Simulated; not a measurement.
# How settings change the result for random alloy of the diamond Si-Ge line, x = 0.375 (64 atoms), part 4 of 4

One fixed geometry of random alloy of the diamond Si-Ge line, x = 0.375 (64 atoms) is solved on a ladder of settings. A setting counts as converged where the r.m.s. difference of forces stays under 1 % of the r.m.s. force.

Kohn-Sham DFT, PBE, PAW (set soft_2), plane waves.

The cell: 24 Ge and 40 Si. The host structure and its lattice constant were typed by rule, without a check against the phase diagram. Only the Γ point is sampled in the main run, in a cell whose shortest periodic width is 11 Å.

So far. Step 8 (Cutoff 600 eV): Forces differ from the reference by 0.061 meV/Å r.m.s., 0.016 % of their size, well within a tolerance of 1 %; the energy by -0.55 meV/atom. Step 9 (Other settings): Forces differ from the reference by 5.1 meV/Å r.m.s., 1.3 % of their size; the gap by +0.0073 eV. It took 69 s and 10 cycles; the reference's time can't be set against it, since the two runs asked for unlike analyses.

## (12) Local order

Bonds and neighbours are counted at the geometry of the runs.

Density 3.43 g/cm³, 21.70 Å³ an atom.

Pair distribution functions g(r), in bins of 0.1 Å:

| r (Å) | total | Si-Si | Si-Ge | Ge-Ge |
| --- | --- | --- | --- | --- |
| 2.25 | 0.00 | 0.00 | 0.00 | 0.00 |
| 2.35 | 3.36 | 3.93 | 2.86 | 3.43 |
| 2.45 | 8.49 | 7.48 | 9.75 | 7.12 |
| 2.55 | 0.00 | 0.00 | 0.00 | 0.00 |
| 2.65 | 0.00 | 0.00 | 0.00 | 0.00 |
| 2.75 | 0.00 | 0.00 | 0.00 | 0.00 |
| 2.85 | 0.00 | 0.00 | 0.00 | 0.00 |
| 2.95 | 0.00 | 0.00 | 0.00 | 0.00 |
| 3.05 | 0.00 | 0.00 | 0.00 | 0.00 |
| 3.15 | 0.00 | 0.00 | 0.00 | 0.00 |
| 3.25 | 0.00 | 0.00 | 0.00 | 0.00 |
| 3.35 | 0.00 | 0.00 | 0.00 | 0.00 |
| 3.45 | 0.00 | 0.00 | 0.00 | 0.00 |
| 3.55 | 0.00 | 0.00 | 0.00 | 0.00 |
| 3.65 | 0.00 | 0.00 | 0.00 | 0.00 |
| 3.75 | 0.00 | 0.00 | 0.00 | 0.00 |
| 3.85 | 0.43 | 0.46 | 0.38 | 0.51 |
| 3.95 | 12.60 | 12.40 | 12.90 | 12.60 |
| 4.05 | 0.23 | 0.34 | 0.21 | 0.00 |
| 4.15 | 0.00 | 0.00 | 0.00 | 0.00 |
| 4.25 | 0.00 | 0.00 | 0.00 | 0.00 |
| 4.35 | 0.00 | 0.00 | 0.00 | 0.00 |
| 4.45 | 0.00 | 0.00 | 0.00 | 0.00 |
| 4.55 | 1.55 | 1.39 | 1.59 | 1.83 |
| 4.65 | 8.09 | 8.36 | 7.83 | 8.20 |
| 4.75 | 0.05 | 0.06 | 0.05 | 0.00 |
| 4.85 | 0.00 | 0.00 | 0.00 | 0.00 |
| 4.95 | 0.00 | 0.00 | 0.00 | 0.00 |
| 5.05 | 0.00 | 0.00 | 0.00 | 0.00 |
| 5.15 | 0.00 | 0.00 | 0.00 | 0.00 |
| 5.25 | 0.00 | 0.00 | 0.00 | 0.00 |
| 5.35 | 0.00 | 0.00 | 0.00 | 0.00 |
| 5.45 | 0.02 | 0.00 | 0.04 | 0.00 |
| 5.55 | 2.66 | 2.59 | 2.71 | 2.72 |
| 5.65 | 0.65 | 0.70 | 0.65 | 0.48 |
| 5.75 | 0.00 | 0.00 | 0.00 | 0.00 |
| 5.85 | 0.00 | 0.00 | 0.00 | 0.00 |
| 5.95 | 0.02 | 0.00 | 0.03 | 0.00 |
| 6.05 | 4.53 | 4.23 | 4.88 | 4.18 |
| 6.15 | 1.06 | 1.18 | 1.01 | 0.92 |
| 6.25 | 0.00 | 0.00 | 0.00 | 0.00 |
| 6.35 | 0.00 | 0.00 | 0.00 | 0.00 |
| 6.45 | 0.00 | 0.00 | 0.00 | 0.00 |
| 6.55 | 0.00 | 0.00 | 0.00 | 0.00 |

Bonds by pair of elements; cutoffs follow the first minimum of g(r), held within bounds set by covalent radii, and pairs that aren't listed don't count as bonded:

| pair A-B | cutoff (Å) | bonds | mean length (Å) | spread (Å) | shortest (Å) | B about A | A about B |
| --- | --- | --- | --- | --- | --- | --- | --- |
| Si-Si | 2.83 | 48 | 2.41 | 0.027 | 2.35 | 2.4 | 2.4 |
| Si-Ge | 2.83 | 64 | 2.42 | 0.023 | 2.37 | 1.6 | 2.67 |
| Ge-Ge | 2.83 | 16 | 2.41 | 0.036 | 2.32 | 1.33 | 1.33 |

How many atoms have how many bonded neighbours:

| element | mean | 4 |
| --- | --- | --- |
| Ge | 4 | 24 |
| Si | 4 | 40 |

Bond angles, per cent of each kind in bins of 5°:

| angle (°) | Ge-Si-Si | Si-Si-Si | Ge-Ge-Si | Si-Ge-Si | Ge-Si-Ge |
| --- | --- | --- | --- | --- | --- |
| 105–110 | 72.9 | 74.1 | 59.4 | 76.6 | 70.3 |
| 110–115 | 27.1 | 25.9 | 40.6 | 23.4 | 29.7 |

Bond angles (no mean is given where the spread exceeds 20°):

| angle | count | mean (°) | spread (°) |
| --- | --- | --- | --- |
| Ge-Si-Si | 118 | 109 | 0.9 |
| Si-Si-Si | 85 | 110 | 1 |
| Ge-Ge-Si | 64 | 110 | 1.1 |
| Si-Ge-Si | 64 | 109 | 0.9 |
| Ge-Si-Ge | 37 | 110 | 0.9 |

Rings of the network by King's shortest-path rule, up to 12 atoms, one path for each pair of neighbours; H, halogens, alkali and alkaline-earth atoms are left out, and the last column divides by all other atoms, bonded or not:

| ring size (atoms) | rings | per network atom |
| --- | --- | --- |
| 6 | 128 | 2 |

First main peaks of g(r), for some of the pairs, lie near 2.41 Å (Si-Si), 2.42 Å (Si-Ge) and 2.41 Å (Ge-Ge). Counting bonds as in the table, all Ge atoms have 4 and all Si atoms have 4 bonded neighbours. The Ge-Si-Si angle averages 109° with a spread of 0.9°. All rings counted have 6 atoms.

The surroundings of Ge24, which bears the longest force, nearest first, numbered as they follow in the input and with coordinates relative to it.

| atom | x | y | z | distance (Å) | bonds | intrinsic-atomic-orbital charge (e) | Fx | Fy | Fz (eV/Å) |
| --- | --- | --- | --- | --- | --- | --- | --- | --- | --- |
| Ge24 | 0.00 | 0.00 | 0.00 | 0.00 | 4 | -0.06 | 1.03 | 0.86 | 0.99 |
| Ge23 | -1.34 | -1.34 | -1.34 | 2.32 | 4 | -0.04 | -0.67 | -1.25 | -0.70 |
| Si5 | -1.37 | 1.42 | 1.43 | 2.43 | 4 | 0.02 | -0.39 | 0.40 | -0.31 |
| Si33 | 1.42 | 1.42 | -1.40 | 2.45 | 4 | 0.03 | 0.00 | -0.04 | -0.20 |
| Si51 | 1.42 | -1.41 | 1.43 | 2.46 | 4 | 0.04 | 0.17 | 0.65 | 0.28 |
| Si30 | 0.04 | -2.76 | -2.76 | 3.90 | 4 | 0.04 | -0.18 | -0.50 | -0.01 |
| Ge28 | -2.77 | 0.03 | -2.77 | 3.91 | 4 | 0.02 | 0.26 | -0.37 | 0.05 |
| Si22 | 0.02 | -2.75 | 2.80 | 3.92 | 4 | 0.02 | 0.43 | -0.69 | 0.00 |
| Si18 | -2.77 | -2.78 | 0.00 | 3.93 | 4 | 0.06 | 0.33 | 0.29 | 0.40 |
| Si20 | -2.74 | 0.03 | 2.82 | 3.93 | 4 | 0.04 | -0.10 | 0.31 | -0.09 |
| Ge50 | 2.83 | -2.76 | 0.02 | 3.95 | 4 | -0.06 | -0.41 | -0.43 | 0.17 |
| Si6 | 0.01 | 2.81 | 2.78 | 3.96 | 4 | 0.02 | 0.09 | 0.43 | 0.13 |
| Si60 | 2.81 | 0.04 | -2.79 | 3.96 | 4 | 0.04 | 0.05 | 0.28 | 0.26 |
| Si14 | 0.04 | 2.81 | -2.80 | 3.97 | 4 | 0.04 | 0.49 | 0.22 | 0.05 |
| Si2 | -2.78 | 2.84 | -0.04 | 3.97 | 4 | 0.06 | 0.73 | -0.44 | 0.67 |
| Ge34 | 2.83 | 2.81 | 0.03 | 3.99 | 4 | -0.06 | -0.58 | -0.21 | -0.20 |
| Si52 | 2.86 | 0.04 | 2.80 | 4.00 | 4 | 0.01 | -0.29 | -0.42 | -0.18 |

The column of bonds counts only the pairs Si-Si within 2.83 Å, Si-Ge within 2.83 Å, Ge-Ge within 2.83 Å; other neighbours, such as metal atoms beside each other in a compound, aren't counted, and periodic images can show an atom twice.

## (13) Results

```
free energy per atom                             : -2007.8552 eV/atom
density                                          : 3.428 g/cm³
pressure                                         : 0.09266 GPa
r.m.s. force component                           : 0.3808 eV/Å
gap (highest filled to lowest empty level) : 0.5321 eV
wall time of the 8 DFT runs                      : 15 min
```

Tightening the reference moves its forces by 0.016 % with a cutoff of 600 eV and 2.7 % with the k-mesh 2×2×2, so it isn't converged in k-sampling. Of the other numerical variants, cutoff 350 eV (0.14 %) stays within 1 % of the reference. Among the changes of functional, dispersion, potentials or spin set against this reference that can be judged, functional HSE06 moves the forces most, by 24 meV/Å r.m.s. (6.3 %). Left aside here: crystal.symmetry.detect = false, hamiltonian.pseudopotentials.kind = "paw" and hamiltonian.pseudopotentials.source = "jth" (5.1 meV/Å). The gap changes by +0.63 eV with HSE06.

Filled and empty levels are parted by 0.532 eV (at Γ alone); a semilocal functional tends to put such gaps too low. Counting bonds as in the table, all Ge atoms have 4 and all Si atoms have 4 bonded neighbours.

What to keep in mind: The geometry was built by rule, was displaced at random and isn't relaxed at this level: its force components are 0.38 eV/Å r.m.s.

Measured cost of this study's runs, whether or not they are used above (SCF and DOS, Si5Ge3, 64 atoms), all on 4 threads of Arm Neoverse V2, shared host:

| level | k-mesh | cutoff | runs | wall time |
| --- | --- | --- | --- | --- |
| PBE | 1×1×1 | 420 eV | 1 | 19 s |
| PBE | 2×2×2 | 420 eV | 1 | 2.8 min |
| HSE06 | 1×1×1 | 420 eV | 2 | 4.6 to 4.7 min each |
| PBE | 1×1×1 | 1080 eV | 2 | 69 to 72 s each |
| PBE | 1×1×1 | 350 eV | 1 | 14 s |
| PBE | 1×1×1 | 600 eV | 1 | 26 s |

[Logs are printed without paths, hosts, clocks, repeated set-up lines and the standing remarks that a program may print on its own settings, such as how far it seeks lower states.]

[Hosts, paths, dates, database ids (printed as entryN), source tags and the programs' standing remarks are cut or masked in the printed files.]
